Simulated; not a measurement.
# Calculated records

## Localised basis functions on random rock-salt alloy of CaS and PbS (64 atoms)

The cell holds 64 atoms: 28 Pb, 32 S and 4 Ca. Its edges and angles: a = 11.810 Å, b = 11.810 Å, c = 11.810 Å, α = 90.0°, β = 90.0°, γ = 90.0°. It derives from CaS (rock-salt) and PbS, repeated 2×2×2. rock-salt CaS, 2 x 2 x 2 conventional cells, 28 of 32 Ca sites given to Pb at random (x = 0.875), lattice by Vegard's rule (a = 5.905 A); not relaxed, displaced by a Gaussian of 0.02 A.

- method: Kohn-Sham DFT, PBE, PAW (set soft_2), plane waves (and 2 further levels or steps)
- program: unnamed code
- settings of one run: cutoff 420 eV, 1×1×1 k-mesh, Fermi-Dirac occupations, smearing width 0.05 eV
- cost: 5 runs, 3.1 min in all on 4 threads of Arm Neoverse V2, shared host (the runs of this entry)
- notes: One k-point samples the zone, so gaps and level spacings can miss the band edges. The geometry was built by rule, was displaced at random and isn’t relaxed at this level: its force components are 0.17 eV/Å r.m.s. The host structure and its lattice constant were typed by rule, without a check against the phase diagram. The levels lack spin–orbit coupling, which is large for the heavy elements here.
- free energy per atom: -5774.1623 eV/atom
- density: 7.044 g/cm³
- pressure: 4.386 GPa
- r.m.s. force component: 0.1686 eV/Å
- spacing of highest filled and lowest empty level: 0.4352 eV
- wall time of the 3 DFT runs: 3.1 min

Against plane waves at 420 eV, the forces differ by 0.41 meV/Å (0.25 %) with support functions medium. At 64 atoms the fastest of the runs at a preset level, support functions low, takes roughly 3.0 times the time of plane waves (whose run also made extra analyses, so the like-for-like ratio is larger), in 10 SCF cycles against 10.

[Hosts, paths, dates, database ids (printed as entryN), source tags and the programs' standing remarks are cut or masked in the printed files.]
